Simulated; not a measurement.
## The 1T-PtS2 monolayer under a gate

Wanted: Fermi level and gate voltage of the 1T-PtS2 monolayer as it is charged.

Calculated with an electronic-structure code; plane-wave DFT, PBE-D3(BJ), built-in PAW, in the first sound run; inputs show where later runs differ.

**1. The starting structure**

The cell holds 3 atoms: 2 S and 1 Pt. Cell: a = 3.570 Å, b = 3.570 Å, c = 35.014 Å, α = 90.0°, β = 90.0°, γ = 120.0°. Vacuum lies along c.

Structure file:

```cif
data_structure
_symmetry_space_group_name_H-M 'P 1'
_symmetry_Int_Tables_number 1
_cell_length_a 3.5700
_cell_length_b 3.5700
_cell_length_c 35.0141
_cell_angle_alpha 90.000
_cell_angle_beta 90.000
_cell_angle_gamma 120.000
_cell_volume 386.46
loop_
_atom_site_label
_atom_site_type_symbol
_atom_site_fract_x
_atom_site_fract_y
_atom_site_fract_z
_atom_site_occupancy
S1 S 0.66667 0.33333 0.47124 1
Pt2 Pt 0.00000 0.00000 0.50000 1
S3 S 0.33333 0.66667 0.52876 1
```

**2. Relaxing the slab**

The starting cell is a guess, so the in-plane lattice and the atoms are relaxed first, with the slab cut off from its images along the normal.

The input, input.yaml:

```yaml
crystal:
  lattice:
    - [3.57, 0.0, 0.0]
    - [-1.785, 3.0917106915, 0.0]
    - [0.0, 0.0, 35.0140863942]
  atoms:
    - { symbol: S, position: [0.6666666667, 0.3333333333, 0.4712389127] }
    - { symbol: Pt, position: [0.0, 0.0, 0.5] }
    - { symbol: S, position: [0.3333333333, 0.6666666667, 0.5287610873] }
  periodic: [true, true, false]
kpoints:
  mp_grid: { grid: [12, 12, 1] }
hamiltonian:
  xc: pbe
  dispersion: d3bj
scf:
  occupations: { method: fermi_dirac, width: 0.05 }
  convergence: { dr2_threshold: 1.0e-09 }
relax:
  f_tol: 0.004
  max_steps: 90
  cell: {}
output:
  write_potential: true
  write_density: true
  volumetric_format: npy
```

Command:

```
dft run input.yaml --threads 4 --pin off --max-ram 8192MiB --backend cpu --events-out ev --progress --plain --runs-dir out
```

Numbers of over 12 decimals in the logs are rounded to 6 here.

Log:

```text
Warning: relax.cell: scf.convergence.dr2_threshold = 1e-9 eV is looser than the 2.07845082414e-10 eV advised for a relaxation that steers and ends on the stress (1e-10 eV for each atom of the cell: 3, times the square of relax.cell.stress_2d_tol = 0.05 N/m over 12.0 Å (the atoms' height at the walk's start and 5 Å past either face), 4.162e-2 GPa, over a crystal's default 0.05). What an SCF threshold leaves in a stress goes as its square root, and in the free energy as the threshold itself, and one threshold admits the most on a small cell: [figures from the program's tests cut] Set scf.convergence.dr2_threshold to 2.07845082414e-10 eV or tighter. [rest of the remark cut]
Engine: dft, aarch64-unknown-linux-gnu
Pseudopotentials: kind: paw
Pseudopotential: S, paw, valence charge 6, recommended cutoff 420 eV (normal), S.paw
Pseudopotential: Pt, paw, valence charge 18, recommended cutoff 420 eV (normal), Pt.paw
Functional definition: PBE
  parameter kappa = 0.804
  parameter beta = 0.066725
  exchange = pbe_x(kappa = kappa, mu = beta*pi^2/3)
  correlation = pbe_c(beta = beta)
Crystal: 3 atoms, lattice volume = 386.465 Å³
Basis set: ecut = 420 eV, 7455 PW (Γ), exchange–correlation on 48×48×480 points (8 copies of the dense FFT grid, shifted against one another)
Bands: 19, of which v1, the nominal top of the filled ones, is band 15 counted from 1 (14 counted from 0)
Symmetry: 12 space group operations
Space group: P-3m1 (ITA 164), of the structure as read, at distance tolerance 7.3e-5 Å
k-points: 19 of 144
Non-local potential: S, projectors of the file, l = 0: 2, l = 1: 2, l = 2: 2
Non-local potential: Pt, projectors of the file, l = 0: 3, l = 1: 2, l = 2: 2, l = 3: 1
PAW form: soft (Blöchl's): semilocal exchange-correlation on the pseudo side does not see the compensation charge
PAW one-centre angular grid: S, 110 points (default); XC on 64 Gauss nodes
PAW one-centre angular grid: Pt, 590 points (default); XC on 64 Gauss nodes
Initial density: superposition of atomic densities (neutral atoms: chi_scale 0, normalization atom), corrected by the library's trained network
Initial wavefunctions: pseudopotential atomic-orbital guess
Functional: x = pbe(κ = 0.804, μ = 0.219515), c = pbe(β = 0.066725)
SCF iter   1: F=—  HF=-14328.419078 eV  |F-HF|=—  |Δ(HF+E_count)|=         —  Δρ=1.89e-3  dr2=2.84e-2  ethr=1.77e-3  ⟨swp⟩=16.3  Hψ=3699  notcnv=0
preconditioner: auto → Resta (q_TF=auto, 1.782 Å⁻¹)  ε∞=1.8  [insulator: Δε(μ)=1.451 eV  Ē_g=10.134 eV  σ=0.050 eV  W_gap=1.00  n_scr=18 (ndim 8)  ℏωp=8.9 eV  f_vac=0.828  D(μ)=0.00/eV (n_scr^D=0)  ε∞_Penn≈1.8  vacuum switching on, ρ_ref=7.4e-3 e/Å³]
SCF iter   2: F=—  HF=-14328.412389 eV  |F-HF|=—  |Δ(HF+E_count)|=   6.69e-3  Δρ=1.06e-3  dr2=4.64e-3  ethr=9.47e-5  ⟨swp⟩=3.7  Hψ=998  notcnv=0
SCF iter   3: F=—  HF=-14328.412133 eV  |F-HF|=—  |Δ(HF+E_count)|=   2.56e-4  Δρ=5.17e-4  dr2=1.34e-3  ethr=1.55e-5  ⟨swp⟩=3.4  Hψ=859  notcnv=0
SCF iter   4: F=—  HF=-14328.412050 eV  |F-HF|=—  |Δ(HF+E_count)|=   8.30e-5  Δρ=1.95e-4  dr2=1.10e-4  ethr=4.46e-6  ⟨swp⟩=2.8  Hψ=598  notcnv=0
SCF iter   5: F=—  HF=-14328.412103 eV  |F-HF|=—  |Δ(HF+E_count)|=   5.34e-5  Δρ=4.49e-5  dr2=9.52e-6  ethr=3.68e-7  ⟨swp⟩=2.5  Hψ=663  notcnv=0
SCF iter   6: F=—  HF=-14328.412165 eV  |F-HF|=—  |Δ(HF+E_count)|=   6.15e-5  Δρ=7.24e-6  dr2=1.46e-7  ethr=3.17e-8  ⟨swp⟩=3.2  Hψ=815  notcnv=0
SCF iter   7: F=—  HF=-14328.412227 eV  |F-HF|=—  |Δ(HF+E_count)|=   6.21e-5  Δρ=1.32e-6  dr2=6.85e-9  ethr=4.88e-10  ⟨swp⟩=3.6  Hψ=905  notcnv=0
SCF iter   8: F=-14328.412227 eV  HF=-14328.412227 eV  |F-HF|=9.55e-10  |Δ(HF+E_count)|=   1.54e-9  Δρ=3.73e-7  dr2=5.60e-10  ethr=3.33e-12  ⟨swp⟩=13.4  Hψ=3310  notcnv=0
SCF 1 converged in 8 iterations: F = -14328.412227 eV  dr2 = 5.60e-10
  greatest PAW one-centre occupation: 1.000 electrons in one spin orbital (limit 2), on the Pt atom at site 1 (counted from 0), in its partial waves of l = 0
relax step   1: F+E_penalty+E_count = -14328.41222700 eV  Δ(F+E_penalty+E_count) = +0.000e0 eV  max|allowed force component| = 3.086e0 eV/Å  Δτ_max = 0.0000 Å  P = +9.832 N/m  Ω = 386.465 Å³  fix = [c, alpha, beta]  reactions: c +0.000 N/m  (8 SCF iters, accepted)
Crystal: 3 atoms, lattice volume = 387.405 Å³
Initial density: handed on by an earlier stage of this run
Initial wavefunctions: those handed on with the density
iter 1 solved again at ethr=2.58e-4 eV; its pass at ethr=3.10e-3 eV (dr2=7.74e-2 eV) is discarded
SCF iter   1: F=—  HF=-14329.079298 eV  |F-HF|=—  |Δ(HF+E_count)|=         —  Δρ=6.55e-3  dr2=8.53e-2  ethr=2.58e-4  ⟨swp⟩=2.4  Hψ=3306  notcnv=0
preconditioner: auto → Resta (q_TF=auto, 1.781 Å⁻¹)  ε∞=1.9  [insulator: Δε(μ)=1.716 eV  Ē_g=9.332 eV  σ=0.050 eV  W_gap=1.00  n_scr=18 (ndim 8)  ℏωp=8.8 eV  f_vac=0.818  D(μ)=0.00/eV (n_scr^D=0)  ε∞_Penn≈1.9  vacuum switching on, ρ_ref=6.3e-3 e/Å³]
SCF iter   2: F=—  HF=-14329.067590 eV  |F-HF|=—  |Δ(HF+E_count)|=   1.17e-2  Δρ=3.72e-3  dr2=3.57e-2  ethr=2.58e-4  ⟨swp⟩=2.4  Hψ=638  notcnv=0
SCF iter   3: F=—  HF=-14329.066374 eV  |F-HF|=—  |Δ(HF+E_count)|=   1.22e-3  Δρ=2.04e-3  dr2=2.00e-2  ethr=1.19e-4  ⟨swp⟩=3.2  Hψ=868  notcnv=0
SCF iter   4: F=—  HF=-14329.063115 eV  |F-HF|=—  |Δ(HF+E_count)|=   3.26e-3  Δρ=3.54e-4  dr2=2.60e-4  ethr=6.65e-5  ⟨swp⟩=2.8  Hψ=663  notcnv=0
SCF iter   5: F=—  HF=-14329.063142 eV  |F-HF|=—  |Δ(HF+E_count)|=   2.65e-5  Δρ=5.73e-5  dr2=1.05e-5  ethr=8.66e-7  ⟨swp⟩=3.5  Hψ=876  notcnv=0
SCF iter   6: F=—  HF=-14329.063093 eV  |F-HF|=—  |Δ(HF+E_count)|=   4.86e-5  Δρ=1.95e-5  dr2=1.56e-6  ethr=3.49e-8  ⟨swp⟩=3.1  Hψ=822  notcnv=0
SCF iter   7: F=—  HF=-14329.063154 eV  |F-HF|=—  |Δ(HF+E_count)|=   6.11e-5  Δρ=7.08e-6  dr2=1.64e-7  ethr=5.22e-9  ⟨swp⟩=3.1  Hψ=740  notcnv=0
SCF iter   8: F=—  HF=-14329.063154 eV  |F-HF|=—  |Δ(HF+E_count)|=   6.39e-9  Δρ=1.68e-6  dr2=1.02e-8  ethr=5.46e-10  ⟨swp⟩=3.0  Hψ=829  notcnv=0
SCF iter   9: F=-14329.063154 eV  HF=-14329.063154 eV  |F-HF|=7.13e-10  |Δ(HF+E_count)|=   1.97e-9  Δρ=1.62e-7  dr2=7.00e-11  ethr=3.33e-12  ⟨swp⟩=10.5  Hψ=3415  notcnv=0
SCF 2 converged in 9 iterations: F = -14329.063154 eV  dr2 = 7.00e-11
relax step   2: F+E_penalty+E_count = -14329.06315431 eV  Δ(F+E_penalty+E_count) = -6.509e-1 eV  max|allowed force component| = 2.093e-1 eV/Å  Δτ_max = 0.1998 Å  P = -0.403 N/m  Ω = 387.405 Å³  energy of the carried Pulay correction = -3.281e-5 eV  fix = [c, alpha, beta]  reactions: c -0.000 N/m  (9 SCF iters, accepted)
Crystal: 3 atoms, lattice volume = 381.724 Å³
Basis set: ecut = 420 eV, 7383 PW (Γ), exchange–correlation on 48×48×480 points (8 copies of the dense FFT grid, shifted against one another)
iter 1 solved again at ethr=8.72e-6 eV; its pass at ethr=3.10e-3 eV (dr2=2.62e-3 eV) is discarded
SCF iter   1: F=—  HF=-14329.073370 eV  |F-HF|=—  |Δ(HF+E_count)|=         —  Δρ=1.22e-3  dr2=2.41e-3  ethr=8.72e-6  ⟨swp⟩=3.3  Hψ=3166  notcnv=0
preconditioner: auto → Resta (q_TF=auto, 1.786 Å⁻¹)  ε∞=1.9  [insulator: Δε(μ)=1.813 eV  Ē_g=9.295 eV  σ=0.050 eV  W_gap=1.00  n_scr=18 (ndim 8)  ℏωp=8.9 eV  f_vac=0.818  D(μ)=0.00/eV (n_scr^D=0)  ε∞_Penn≈1.9  vacuum switching on, ρ_ref=6.3e-3 e/Å³]
SCF iter   2: F=—  HF=-14329.073105 eV  |F-HF|=—  |Δ(HF+E_count)|=   2.65e-4  Δρ=5.97e-4  dr2=7.54e-4  ethr=8.02e-6  ⟨swp⟩=2.9  Hψ=601  notcnv=0
SCF iter   3: F=—  HF=-14329.073093 eV  |F-HF|=—  |Δ(HF+E_count)|=   1.24e-5  Δρ=3.71e-4  dr2=5.68e-4  ethr=2.51e-6  ⟨swp⟩=3.4  Hψ=748  notcnv=0
SCF iter   4: F=—  HF=-14329.073008 eV  |F-HF|=—  |Δ(HF+E_count)|=   8.47e-5  Δρ=4.51e-5  dr2=4.31e-6  ethr=1.89e-6  ⟨swp⟩=2.6  Hψ=544  notcnv=0
SCF iter   5: F=—  HF=-14329.072900 eV  |F-HF|=—  |Δ(HF+E_count)|=   1.08e-4  Δρ=1.82e-5  dr2=7.24e-7  ethr=1.44e-8  ⟨swp⟩=3.6  Hψ=871  notcnv=0
SCF iter   6: F=—  HF=-14329.072966 eV  |F-HF|=—  |Δ(HF+E_count)|=   6.57e-5  Δρ=2.43e-6  dr2=1.30e-8  ethr=2.41e-9  ⟨swp⟩=3.2  Hψ=816  notcnv=0
SCF iter   7: F=-14329.072966 eV  HF=-14329.072966 eV  |F-HF|=1.53e-9  |Δ(HF+E_count)|=   4.58e-9  Δρ=6.51e-7  dr2=8.71e-10  ethr=3.33e-12  ⟨swp⟩=10.5  Hψ=3488  notcnv=0
SCF 3 converged in 7 iterations: F = -14329.072966 eV  dr2 = 8.71e-10
relax step   3: F+E_penalty+E_count = -14329.07296562 eV  Δ(F+E_penalty+E_count) = -9.811e-3 eV  max|allowed force component| = 1.640e-2 eV/Å  Δτ_max = 0.0325 Å  P = -0.253 N/m  Ω = 381.724 Å³  energy of the carried Pulay correction = +1.667e-4 eV  fix = [c, alpha, beta]  reactions: c -0.000 N/m  (7 SCF iters, accepted)
[...]
relax step   4: F+E_penalty+E_count = -14329.07326970 eV  Δ(F+E_penalty+E_count) = -3.041e-4 eV  max|allowed force component| = 1.045e-2 eV/Å  Δτ_max = 0.0026 Å  P = -0.065 N/m  Ω = 380.555 Å³  energy of the carried Pulay correction = +2.082e-4 eV  fix = [c, alpha, beta]  reactions: c -0.000 N/m  (7 SCF iters, accepted)
[...]
relax step   5: F+E_penalty+E_count = -14329.07329384 eV  Δ(F+E_penalty+E_count) = -2.414e-5 eV  max|allowed force component| = 9.549e-4 eV/Å  Δτ_max = 0.0001 Å  P = -0.002 N/m  Ω = 380.316 Å³  energy of the carried Pulay correction = +2.166e-4 eV  fix = [c, alpha, beta]  reactions: c -0.000 N/m  (5 SCF iters, accepted)
Initial wavefunctions: pseudopotential atomic-orbital guess (no wavefunctions were taken with the density)
iter 1 solved again at ethr=3.76e-7 eV; its pass at ethr=3.10e-3 eV (dr2=1.13e-4 eV) is discarded
SCF iter   1: F=—  HF=-14329.073159 eV  |F-HF|=—  |Δ(HF+E_count)|=         —  Δρ=1.17e-5  dr2=8.77e-8  ethr=3.76e-7  ⟨swp⟩=5.2  Hψ=4907  notcnv=0
eigensolver tolerance schedule: the retry pair's looser diagonalisation over-reported the residual by 1285.99 of it (diagonalisation noise at 0.18 of the residual, at the tolerance the schedule requests for it); recorded, not acted on — ethr = c·dr2/N_el stays at c = 1.0e-1
preconditioner: auto → Resta (q_TF=auto, 1.787 Å⁻¹)  ε∞=1.9  [insulator: Δε(μ)=1.821 eV  Ē_g=9.309 eV  σ=0.050 eV  W_gap=1.00  n_scr=18 (ndim 8)  ℏωp=8.9 eV  f_vac=0.818  D(μ)=0.00/eV (n_scr^D=0)  ε∞_Penn≈1.9  vacuum switching on, ρ_ref=6.3e-3 e/Å³]
SCF iter   2: F=—  HF=-14329.073117 eV  |F-HF|=—  |Δ(HF+E_count)|=   4.15e-5  Δρ=6.24e-6  dr2=2.67e-8  ethr=2.92e-10  ⟨swp⟩=4.9  Hψ=1287  notcnv=0
SCF iter   3: F=—  HF=-14329.073117 eV  |F-HF|=—  |Δ(HF+E_count)|=   1.31e-8  Δρ=2.23e-6  dr2=2.33e-8  ethr=8.90e-11  ⟨swp⟩=3.2  Hψ=766  notcnv=0
SCF iter   4: F=-14329.073117 eV  HF=-14329.073117 eV  |F-HF|=1.42e-10  |Δ(HF+E_count)|=   2.82e-9  Δρ=4.98e-7  dr2=9.95e-10  ethr=3.33e-12  ⟨swp⟩=16.5  Hψ=3842  notcnv=0
SCF 6 converged in 4 iterations: F = -14329.073117 eV  dr2 = 9.95e-10
relax step   6: F+E_penalty+E_count = -14329.07311713 eV  Δ(F+E_penalty+E_count) = +1.767e-4 eV  max|allowed force component| = 8.706e-4 eV/Å  Δτ_max = 0.0000 Å  P = -0.006 N/m  Ω = 380.316 Å³  fix = [c, alpha, beta]  reactions: c -0.000 N/m  stress off target by 5.89e-3 N/m on what of the cell is left free  SCF on the basis re-selected at this cell (its energy is not comparable with the rows above)  (4 SCF iters)
basis re-selected at this cell: Δ(F+E_penalty+E_count) = +1.767e-4 eV, ΔP = -0.004 N/m vs the last step (what re-selecting the basis moved, of the pressure what is left beyond the Pulay correction that the steps carried, after the strain that the cell walked since its last selection, with what the two solves' SCF thresholds leave and, on support functions, any second-order correction that the steps lacked; it is no m [...]
WARN: The output density's exchange-correlation potential varies sharply where the density is thin. Do not read a vacuum level from v_tot or v_xc, or from such a field of the output density. On a cell that repeats whose density bears no net charge and no dipole along the vacuum's axis use v_es (v_loc + v_h of the components); under efield.dipole_correction with no amplitude use v_es + v_field, which holds any externa [...]
SCF converged after 4 iterations
Free energy (F): -14329.073117 eV
Harris-Foulkes:  -14329.073117 eV  (|F-HF|=1.42e-10)
Internal energy: -14329.073117 eV  (E = F + TS)
E sigma→0 (E₀):  -14329.073117 eV
Fermi energy:    -5.422140 eV
--- Per-component energies (eV) ---
  E_band       = -807.649038
  E_kinetic    = 849.612544
  E_local      = -60025.663704  (includes V_loc(G=0)·N_el)
  E_nonlocal   = 255.108550
  E_hartree    = 29444.043664
  E_xc         = -455.601466
  E_vxc        = -477.172144  (∫ρ·V_xc dr)
  E_paw        = -10653.848046  (= ΣΔE_a)
  E_vpaw       = -297.625565  (= ΣTr[D̂ρ^β])
  E_aug_tail   = 0.000193  (compensation charges beyond the density's cutoff)
  E_ewald      = 26258.102608
  E_disp       = -0.827460  (pairwise vdW)
  E_smearing   = -0.000000  (= −TS)
  E_closure    = -0.000000  (closes the sum)
  Σ components = -14329.073117   (vs F -14329.073117, Δ=0.00e0)
--- Forces (eV/Å), atoms counted from 1 ---
  atom   1  S      0.00000000     0.00000000     0.00087062
  atom   2  Pt     0.00000000     0.00000000     0.00000000
  atom   3  S     -0.00000000    -0.00000000    -0.00087062
  max |Σ_I F_I| component: 9.25e-18 eV/Å
--- 2D stress c σ (N/m, compression-positive) ---
       -0.005891       0.000000       0.000000
       -0.000000      -0.005891      -0.000000
        0.000000      -0.000000      -0.000000
  P = ½ c Tr σ = -0.0059 N/m
--- Band table (eV; the first three rows and the last of 19) ---
  k-point 0: bands = [... 11 lower, -7.1697, -7.0589, -6.5895, -6.5895, -3.1020, -3.1020, -0.9141, -0.5595]
  k-point 1: bands = [... 11 lower, -7.5520, -6.9240, -6.5454, -6.4271, -3.5302, -3.2197, -0.7090, -0.3866]
  k-point 2: bands = [... 11 lower, -8.0785, -6.6542, -6.5211, -6.3671, -4.2770, -3.4396, -0.2274, -0.0368]
  k-point 18: bands = [... 11 lower, -8.8121, -8.6468, -7.0441, -7.0441, -4.1717, -4.1717, 0.5279, 2.6075]
  the weakly bound empty levels are not read free of the cell's end (no_gap_told)
--- Relaxed structure (5 steps of the walk, 5 accepted, 1 SCFs on fresh bases) ---
  F+E_penalty+E_count = -14329.07311713 eV   max|allowed force component| = 8.706e-4 eV/Å   (the final SCF, on the basis selected at the relaxed cell)
  cell:  # Å, volume = 380.3160 Å³
    - [3.541487, 0.0, 0]
    - [-1.770743, 3.067017, 0]
    - [0, 0, 35.0140863942]
  atoms:
    - { symbol: S, position: [0.666667, 0.333333, 0.464533] }
    - { symbol: Pt, position: [0, 0, 0.5] }
    - { symbol: S, position: [0.333333, 0.666667, 0.535467] }
```

The job ended after 13 s (4 threads of Arm Neoverse V1, shared host; peak memory 0.68 GiB).

Relaxation path:

| step | energy less that of the first step (eV) | largest force component (eV/Å) | volume (Å³) |
| --- | --- | --- | --- |
| 1 | 0.0000 | 3.0862 | 386.46 |
| 2 | -0.6509 | 0.2093 | 387.40 |
| 3 | -0.6607 | 0.0164 | 381.72 |
| 4 | -0.6610 | 0.0104 | 380.56 |
| 5 | -0.6611 | 0.0010 | 380.32 |
| 6* | -0.6609 | 0.0009 | 380.32 |

Relaxation steps marked * repeat the geometry before them on a plane-wave basis chosen anew for their cell, so energy and pressure can jump there.

Forces are held to the 12 operations that the run works with; a distortion that breaks them can't arise in this run.

| cell as run | before | after | change |
| --- | --- | --- | --- |
| a (Å) | 3.570 | 3.541 | -0.8 % |
| b (Å) | 3.570 | 3.541 | -0.8 % |

The atoms that moved most (Å, along periodic axes as changes of fractional coordinates times the final cell, across vacuum about the mean position):

| atom | dx | dy | dz | length |
| --- | --- | --- | --- | --- |
| S1 | 0.000 | 0.000 | -0.235 | 0.235 |
| S3 | 0.000 | 0.000 | 0.235 | 0.235 |

Final coordinates:

```xyz
3
Lattice="3.5415 0.0000 0.0000 -1.7707 3.0670 0.0000 0.0000 0.0000 35.0141" Properties=species:S:1:pos:R:3
S     1.7707    1.0223   16.2652
Pt    0.0000    0.0000   17.5070
S     0.0000    2.0447   18.7489
```

The lattice constant a goes from 3.570 to 3.541 Å.

(Continued in part 2 of 3.)

[Logs are printed without paths, hosts, clocks, repeated set-up lines and the standing remarks that a program may print on its own settings, such as how far it seeks lower states.]

[Hosts, paths, dates, database ids (printed as entryN), source tags and the programs' standing remarks are cut or masked in the printed files.]

[Maps of the electrostatic potential energy from the program leave out the sawtooth potential of an applied field or a dipole correction, so their vacuum need not be flat; planar profiles and work functions include it.]
